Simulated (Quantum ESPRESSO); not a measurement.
# 1T-SnS2, 2 layers, AA stacking, stepped through the share of short-range exact exchange, part 2 of 3

Aim: how the results for 1T-SnS2, 2 layers, AA stacking change with the share of short-range exact exchange.

Quantum ESPRESSO 7.5; plane-wave DFT, PBE, SG15 norm-conserving pseudopotentials.

So far. Step 2 (Variable-cell relaxation of the reference):  The last row is no step: it is a fresh SCF in the final cell with a new plane-wave basis, +22 meV from the row before, a sign that the cell is biased by the basis (Pulay stress).

### 3. Self-consistent run, 0

The self-consistent run of this member.

Level of this step: plane-wave DFT, PBE, SG15 norm-conserving pseudopotentials (Quantum ESPRESSO 7.5).

File m0.scf.in:

```
&control
  prefix = 'm0.scf'
  outdir = './out'
  pseudo_dir = './pseudo'
  calculation = 'scf'
  tprnfor = .true.
/
&system
  ibrav = 0
  nat = 6
  ntyp = 2
  ecutwfc = 60
  ecutrho = 240
  occupations = 'fixed'
  nbnd = 29
/
&electrons
  conv_thr = 1e-08
  mixing_beta = 0.6
  electron_maxstep = 120
/
ATOMIC_SPECIES
  S   32.0600  S_ONCV_PBE-1.2.upf
  Sn  118.7100  Sn_ONCV_PBE-1.2.upf
CELL_PARAMETERS angstrom
  3.64815544900000 0.00000000000000 0.00000000000000
  -1.82407772400000 3.15939529500000 0.00000000000000
  0.00000000000000 0.00000000000000 21.83033368500000
ATOMIC_POSITIONS crystal
  S   0.666666666700 0.333333333300 0.296973409800
  Sn  0.000000000000 0.000000000000 0.365203744000
  S   0.333333333300 0.666666666700 0.433327307300
  S   0.666666666700 0.333333333300 0.566672692700
  Sn  0.000000000000 0.000000000000 0.634796256000
  S   0.333333333300 0.666666666700 0.703026590200
K_POINTS automatic
  9 9 1 0 0 0
```

The run is started by

```
> OMP_NUM_THREADS=1 mpirun -n 4 pw.x -nk 4 -in m0.scf.in > m0.scf.out
```

Output:

```text
[banner, memory and clock lines left out]
Program PWSCF v.7.5 starts
[citation notice left out]

[...]
Message from routine setup:
[...]
bravais-lattice index     =            0
     lattice parameter (alat)  =       6.8940  a.u.
     unit-cell volume          =    1697.9867 (a.u.)^3
     number of atoms/cell      =            6
     number of atomic types    =            2
     number of electrons       =        52.00
     number of Kohn-Sham states=           29
     kinetic-energy cutoff     =      60.0000  Ry
     charge density cutoff     =     240.0000  Ry
     scf convergence threshold =      1.0E-08
     mixing beta               =       0.6000
     number of iterations used =            8  plain     mixing
     Exchange-correlation= PBE
                           (   1   4   3   4   0   0   0)

[...]
PseudoPot. # 1 for S  read from file:
     ./pseudo/S_ONCV_PBE-1.2.upf
     Pseudo is Norm-conserving, Zval =  6.0
     Generated using ONCVPSP code by D. R. Hamann
     Using radial grid of  602 points,  4 beta functions with:
                l(1) =   0
                l(2) =   0
                l(3) =   1
                l(4) =   1

     PseudoPot. # 2 for Sn read from file:
     ./pseudo/Sn_ONCV_PBE-1.2.upf
     Pseudo is Norm-conserving, Zval = 14.0
     Generated using ONCVPSP code by D. R. Hamann
     Using radial grid of  602 points,  6 beta functions with:
                l(1) =   0
                l(2) =   0
                l(3) =   1
                l(4) =   1
                l(5) =   2
                l(6) =   2

     atomic species   valence    mass     pseudopotential
     S                 6.00    32.06000     S ( 1.00)
     Sn               14.00   118.71000     Sn( 1.00)

     12 Sym. Ops., with inversion, found

[...]
number of k points=    12
[...]
Dense  grid:   106295 G-vectors     FFT dimensions: (  36,  36, 216)

     Initial potential from superposition of free atoms

     starting charge      51.7854, renormalised to      52.0000

     negative rho (up, down):  1.504E-04 0.000E+00
     Starting wfcs are random

     per-process dynamical memory:    85.6 Mb

     Self-consistent Calculation

     iteration #  1     ecut=    60.00 Ry     beta= 0.60
     Davidson diagonalization with overlap
     ethr =  1.00E-02,  avg # of iterations = 10.5

     Threshold (ethr) on eigenvalues was too large:
     Diagonalizing with lowered threshold

     Davidson diagonalization with overlap
     ethr =  6.44E-04,  avg # of iterations =  2.0

     negative rho (up, down):  4.790E-06 0.000E+00

     total energy              =    -323.13441131 Ry
     estimated scf accuracy    <       0.33254150 Ry

     iteration #  2     ecut=    60.00 Ry     beta= 0.60
[...]
negative rho (up, down):  1.836E-06 0.000E+00

[...]
total energy              =    -323.22197302 Ry
     estimated scf accuracy    <       0.17557537 Ry

     iteration #  3     ecut=    60.00 Ry     beta= 0.60
[...]
negative rho (up, down):  5.946E-07 0.000E+00

[...]
total energy              =    -323.25431037 Ry
     estimated scf accuracy    <       0.01537897 Ry

     iteration #  4     ecut=    60.00 Ry     beta= 0.60
[...]
negative rho (up, down):  2.439E-07 0.000E+00

[...]
total energy              =    -323.25362050 Ry
     estimated scf accuracy    <       0.05601097 Ry

     iteration #  5     ecut=    60.00 Ry     beta= 0.60
[...]
total energy              =    -323.26025332 Ry
     estimated scf accuracy    <       0.00068008 Ry

     iteration #  6     ecut=    60.00 Ry     beta= 0.60
[...]
total energy              =    -323.26034527 Ry
     estimated scf accuracy    <       0.00020311 Ry

     iteration #  7     ecut=    60.00 Ry     beta= 0.60
[...]
total energy              =    -323.26035347 Ry
     estimated scf accuracy    <       0.00002507 Ry

     iteration #  8     ecut=    60.00 Ry     beta= 0.60
[...]
total energy              =    -323.26036001 Ry
     estimated scf accuracy    <       0.00000318 Ry

     iteration #  9     ecut=    60.00 Ry     beta= 0.60
[...]
total energy              =    -323.26036008 Ry
     estimated scf accuracy    <       0.00000064 Ry

     iteration # 10     ecut=    60.00 Ry     beta= 0.60
[...]
total energy              =    -323.26036023 Ry
     estimated scf accuracy    <       0.00000003 Ry

     iteration # 11     ecut=    60.00 Ry     beta= 0.60
[...]
End of self-consistent calculation

          k = 0.0000 0.0000 0.0000 ( 13415 PWs)   bands (ev):

   -20.1090 -20.1090 -20.1090 -20.1090 -20.0547 -20.0546 -20.0338 -20.0338
   -20.0338 -20.0338 -12.7824 -12.6870 -11.0830 -10.8915  -4.5179  -3.9678
    -0.5882   0.2763   0.2763   0.3315   0.3315   0.3601   0.6384   0.6384
     0.7053   0.7053   3.0408   3.6705   4.6760

          k = 0.0000 0.1283 0.0000 ( 13407 PWs)   bands (ev):

   -20.1156 -20.1156 -20.1012 -20.1012 -20.0493 -20.0492 -20.0393 -20.0393
   -20.0339 -20.0339 -12.6450 -12.5503 -10.9797 -10.7941  -4.5046  -4.0387
    -0.8124  -0.5919  -0.3790  -0.0952  -0.0228   0.0762   0.1833   0.5223
     0.7121   0.8014   3.5851   3.8395   5.2654

[...]
highest occupied, lowest unoccupied level (ev):     0.8014    2.3533

!    total energy              =    -323.26036023 Ry
     estimated scf accuracy    <          4.1E-09 Ry

     The total energy is the sum of the following terms:
     one-electron contribution =   -1535.74940909 Ry
     hartree contribution      =     779.31779622 Ry
     xc contribution           =     -47.56647118 Ry
     ewald contribution        =     480.73772382 Ry

     convergence has been achieved in  11 iterations

     Forces acting on atoms (cartesian axes, Ry/au):

     atom    1 type  1   force =     0.00000000    0.00000000   -0.00329575
     atom    2 type  2   force =     0.00000000    0.00000000   -0.00244230
     atom    3 type  1   force =     0.00000000    0.00000000   -0.00056629
     atom    4 type  1   force =     0.00000000   -0.00000000    0.00056629
     atom    5 type  2   force =     0.00000000    0.00000000    0.00244230
     atom    6 type  1   force =     0.00000000   -0.00000000    0.00329575

     Total force =     0.005856     Total SCF correction =     0.000347

[...]
```

Elapsed: 26 s, on 4 MPI ranks of Arm Neoverse V2, shared host; peak memory 0.6 GiB; 1.7 min of CPU time.

This step gave:

* free energy: -4398.1813 eV
* valence top, on the run's zero: 0.8014 eV
* conduction bottom, on the run's zero: 2.353 eV
* gap by band count: 1.552 eV

### 4. Potential by pp.x, 0

plot_num = 11 writes the bare and Hartree potential, from which vacuum levels or, in a crystal, the mean potential are read.

File m0.pot.in:

```
&inputpp
  prefix = 'm0.scf'
  outdir = './out'
  filplot = 'm0.pot.dat'
  plot_num = 11
/
```

The run is started by

```
> OMP_NUM_THREADS=1 mpirun -n 4 pp.x -in m0.pot.in > m0.pot.out
```

Output:

```text
[banner, memory and clock lines left out]
Program POST-PROC v.7.5 starts

          URL

     ./out/m0.scf.save/

     IMPORTANT: XC functional enforced from input :
     Exchange-correlation= PBE
                           (   1   4   3   4   0   0   0)
     Any further DFT definition will be discarded
     Please, verify this is what you really want

     Calling punch_plot, plot_num =  11
     Writing data to file  m0.pot.dat
     Message from routine chdens:
     namelist plot not found or invalid, exiting
```

Elapsed: 0.73 s, on 4 MPI ranks; peak memory 0.09 GiB; 2.5 s of CPU time.

Numbers from this step:

| Item | Value |
| --- | --- |
| potential in the middle of the vacuum, over the valence top | 6.715 eV |

Electrostatic potential energy of an electron; zero at the highest filled level of the SCF mesh. Table of potential energy, planar mean by z:

```csv
z (Å),"potential energy, planar mean (eV)"
0.0,6.71
0.5,6.71
1.0,6.71
1.5,6.71
2.0,6.71
2.5,6.71
3.0,6.71
3.5,6.71
4.0,6.70
4.5,6.63
5.0,6.33
5.5,4.85
6.0,-1.58
6.5,-15.9
7.0,-4.82
7.5,-7.05
8.0,-12.9
8.5,-6.22
9.0,-5.54
9.5,-15.8
10.0,-0.343
10.5,5.03
11.0,5.83
11.5,4.00
12.0,-4.77
12.5,-14.5
13.0,-4.10
13.5,-9.00
14.0,-12.1
14.5,-4.79
15.0,-7.98
15.5,-12.9
16.0,1.62
16.5,5.62
17.0,6.49
17.5,6.67
18.0,6.70
18.5,6.71
19.0,6.71
19.5,6.71
20.0,6.71
20.5,6.71
21.0,6.71
21.5,6.71
```

### 5. Self-consistent run, 0.125

Level of this step: plane-wave DFT, screened hybrid with 0.125 exact exchange, SG15 norm-conserving pseudopotentials (Quantum ESPRESSO 7.5). input_dft overrides the functional of the files.

m1.scf.in, as its differences from the input of step 3:

```diff
@@ -1,3 +1,3 @@
 &control
-  prefix = 'm0.scf'
+  prefix = 'm1.scf'
   outdir = './out'
@@ -15,2 +15,8 @@
   nbnd = 29
+  input_dft = 'hse'
+  exx_fraction = 0.125
+  nqx1 = 3
+  nqx2 = 3
+  nqx3 = 1
+  ecutfock = 60
 /
```

The run is started by

```
> OMP_NUM_THREADS=1 mpirun -n 4 pw.x -nk 4 -in m1.scf.in > m1.scf.out
```

Output:

```text
[banner, memory and clock lines left out]
Program PWSCF v.7.5 starts
[...]
Message from routine setup:
[...]
number of electrons       =        52.00
     number of Kohn-Sham states=           29
     kinetic-energy cutoff     =      60.0000  Ry
     charge density cutoff     =     240.0000  Ry
[...]
number of k points=    12
[...]
Dense  grid:   106295 G-vectors     FFT dimensions: (  36,  36, 216)
[...]
negative rho (up, down):  1.504E-04 0.000E+00
     Starting wfcs are random
[...]
negative rho (up, down):  4.790E-06 0.000E+00
[...]
estimated scf accuracy    <       0.33254150 Ry
[...]
negative rho (up, down):  1.836E-06 0.000E+00
[...]
estimated scf accuracy    <       0.17557537 Ry
[...]
negative rho (up, down):  5.946E-07 0.000E+00
[...]
estimated scf accuracy    <       0.01537897 Ry
[...]
negative rho (up, down):  2.439E-07 0.000E+00
[...]
estimated scf accuracy    <       0.05601097 Ry
[...]
estimated scf accuracy    <       0.00068008 Ry
[...]
estimated scf accuracy    <       0.00020311 Ry
[...]
estimated scf accuracy    <       0.00002507 Ry
[...]
estimated scf accuracy    <       0.00000318 Ry
[...]
estimated scf accuracy    <       0.00000064 Ry
[...]
estimated scf accuracy    <       0.00000003 Ry
[...]
highest occupied, lowest unoccupied level (ev):     0.8014    2.3533
!    total energy              =    -323.26036023 Ry
     estimated scf accuracy    <          4.1E-09 Ry
     convergence has been achieved in  11 iterations
[...]
estimated scf accuracy    <       0.00065505 Ry
[...]
estimated scf accuracy    <       0.00004656 Ry
[...]
estimated scf accuracy    <       0.00004025 Ry
[...]
estimated scf accuracy    <       0.00004628 Ry
[...]
estimated scf accuracy    <       0.00000047 Ry
[...]
estimated scf accuracy    <       0.00000022 Ry
[...]
highest occupied, lowest unoccupied level (ev):     0.5107    2.3988
!    total energy              =    -322.64222439 Ry
     estimated scf accuracy    <          3.3E-09 Ry
     convergence has been achieved in   7 iterations
[...]
estimated scf accuracy    <       0.00000330 Ry
[...]
estimated scf accuracy    <       0.00000146 Ry
[...]
estimated scf accuracy    <       0.00000196 Ry
[...]
estimated scf accuracy    <       0.00000033 Ry
[...]
highest occupied, lowest unoccupied level (ev):     0.5089    2.4057
!    total energy              =    -322.64235982 Ry
     estimated scf accuracy    <          4.6E-09 Ry
     convergence has been achieved in   5 iterations
[...]
estimated scf accuracy    <       0.00000017 Ry
[...]
estimated scf accuracy    <       0.00000153 Ry
[...]
highest occupied, lowest unoccupied level (ev):     0.5089    2.4065
!    total energy              =    -322.64236118 Ry
     estimated scf accuracy    <          4.6E-09 Ry
     convergence has been achieved in   3 iterations
[...]
estimated scf accuracy    <       0.00000002 Ry
[...]
estimated scf accuracy    <       0.00000006 Ry
[...]
estimated scf accuracy    <       0.00000001 Ry
[...]
highest occupied, lowest unoccupied level (ev):     0.5088    2.4064
!    total energy              =    -322.64236121 Ry
     estimated scf accuracy    <          5.5E-11 Ry
     convergence has been achieved in   4 iterations
[...]
!!   total energy              =    -322.64236121 Ry
[...]
Total force =     0.020842     Total SCF correction =     0.000046
[...]
```

Run time: 2.8 min. Hardware: 4 MPI ranks; peak memory 6.8 GiB.

This step gave:

- free energy: -4389.7730 eV
- valence top, on the run's zero: 0.5088 eV
- conduction bottom, on the run's zero: 2.406 eV
- gap by band count: 1.898 eV

### 6. SCF with pw.x, 0.25

Level of this step: plane-wave DFT, HSE06, SG15 norm-conserving pseudopotentials (Quantum ESPRESSO 7.5). input_dft overrides the functional of the files.

m2.scf.in, as its differences from the input of step 5:

```diff
@@ -1,3 +1,3 @@
 &control
-  prefix = 'm1.scf'
+  prefix = 'm2.scf'
   outdir = './out'
@@ -16,3 +16,3 @@
   input_dft = 'hse'
-  exx_fraction = 0.125
+  exx_fraction = 0.25
   nqx1 = 3
```

The run is started by

```
> OMP_NUM_THREADS=1 mpirun -n 4 pw.x -nk 4 -in m2.scf.in > m2.scf.out
```

Output:

```text
[banner, memory and clock lines left out]
Program PWSCF v.7.5 starts
[...]
Message from routine setup:
[...]
number of electrons       =        52.00
     number of Kohn-Sham states=           29
     kinetic-energy cutoff     =      60.0000  Ry
     charge density cutoff     =     240.0000  Ry
[...]
number of k points=    12
[...]
Dense  grid:   106295 G-vectors     FFT dimensions: (  36,  36, 216)
[...]
negative rho (up, down):  1.504E-04 0.000E+00
     Starting wfcs are random
[...]
negative rho (up, down):  4.790E-06 0.000E+00
[...]
estimated scf accuracy    <       0.33254150 Ry
[...]
negative rho (up, down):  1.836E-06 0.000E+00
[...]
estimated scf accuracy    <       0.17557537 Ry
[...]
negative rho (up, down):  5.946E-07 0.000E+00
[...]
estimated scf accuracy    <       0.01537897 Ry
[...]
negative rho (up, down):  2.439E-07 0.000E+00
[...]
estimated scf accuracy    <       0.05601097 Ry
[...]
estimated scf accuracy    <       0.00068008 Ry
[...]
estimated scf accuracy    <       0.00020311 Ry
[...]
estimated scf accuracy    <       0.00002507 Ry
[...]
estimated scf accuracy    <       0.00000318 Ry
[...]
estimated scf accuracy    <       0.00000064 Ry
[...]
estimated scf accuracy    <       0.00000003 Ry
[...]
highest occupied, lowest unoccupied level (ev):     0.8014    2.3533
!    total energy              =    -323.26036023 Ry
     estimated scf accuracy    <          4.1E-09 Ry
     convergence has been achieved in  11 iterations
[...]
estimated scf accuracy    <       0.00242011 Ry
[...]
estimated scf accuracy    <       0.00014402 Ry
[...]
estimated scf accuracy    <       0.00004741 Ry
[...]
estimated scf accuracy    <       0.00006656 Ry
[...]
estimated scf accuracy    <       0.00000178 Ry
[...]
estimated scf accuracy    <       0.00000014 Ry
[...]
highest occupied, lowest unoccupied level (ev):     0.2210    2.4438
!    total energy              =    -322.02831689 Ry
     estimated scf accuracy    <          3.9E-09 Ry
     convergence has been achieved in   7 iterations
[...]
estimated scf accuracy    <       0.00003492 Ry
[...]
estimated scf accuracy    <       0.00000703 Ry
[...]
estimated scf accuracy    <       0.00000118 Ry
[...]
estimated scf accuracy    <       0.00000137 Ry
[...]
estimated scf accuracy    <       0.00000002 Ry
[...]
highest occupied, lowest unoccupied level (ev):     0.2139    2.4680
!    total energy              =    -322.02927392 Ry
     estimated scf accuracy    <          3.7E-09 Ry
     convergence has been achieved in   6 iterations
[...]
estimated scf accuracy    <       0.00000180 Ry
[...]
estimated scf accuracy    <       0.00000095 Ry
[...]
estimated scf accuracy    <       0.00000087 Ry
[...]
estimated scf accuracy    <       0.00000008 Ry
[...]
highest occupied, lowest unoccupied level (ev):     0.2136    2.4719
!    total energy              =    -322.02930224 Ry
     estimated scf accuracy    <          1.2E-09 Ry
     convergence has been achieved in   5 iterations
[...]
estimated scf accuracy    <       0.00000011 Ry
[...]
estimated scf accuracy    <       0.00000025 Ry
[...]
estimated scf accuracy    <       0.00000004 Ry
[...]
highest occupied, lowest unoccupied level (ev):     0.2135    2.4726
!    total energy              =    -322.02930373 Ry
     estimated scf accuracy    <          1.8E-09 Ry
     convergence has been achieved in   4 iterations
[...]
highest occupied, lowest unoccupied level (ev):     0.2136    2.4729
!    total energy              =    -322.02930382 Ry
     estimated scf accuracy    <          4.6E-09 Ry
     convergence has been achieved in   1 iterations
[...]
!!   total energy              =    -322.02930382 Ry
[...]
Total force =     0.043432     Total SCF correction =     0.000202
[...]
```

It took 3.3 min on 4 MPI ranks; peak memory 6.8 GiB.

This step gave:

| Quantity | Value |
| --- | --- |
| free energy | -4381.4319 eV |
| valence top, on the run's zero | 0.2136 eV |
| conduction bottom, on the run's zero | 2.473 eV |
| gap by band count | 2.259 eV |

(Part 2 of 3 ends here.)

[Logs are printed without paths, hosts, clocks, repeated set-up lines and the standing remarks that a program may print on its own settings, such as how far it seeks lower states.]

[Hosts, paths, dates, database ids (printed as entryN), source tags and the programs' standing remarks are cut or masked in the printed files.]

[Maps of the electrostatic potential energy from the unnamed code leave out the sawtooth potential of an applied field or a dipole correction, so their vacuum need not be flat; planar profiles and work functions include it.]
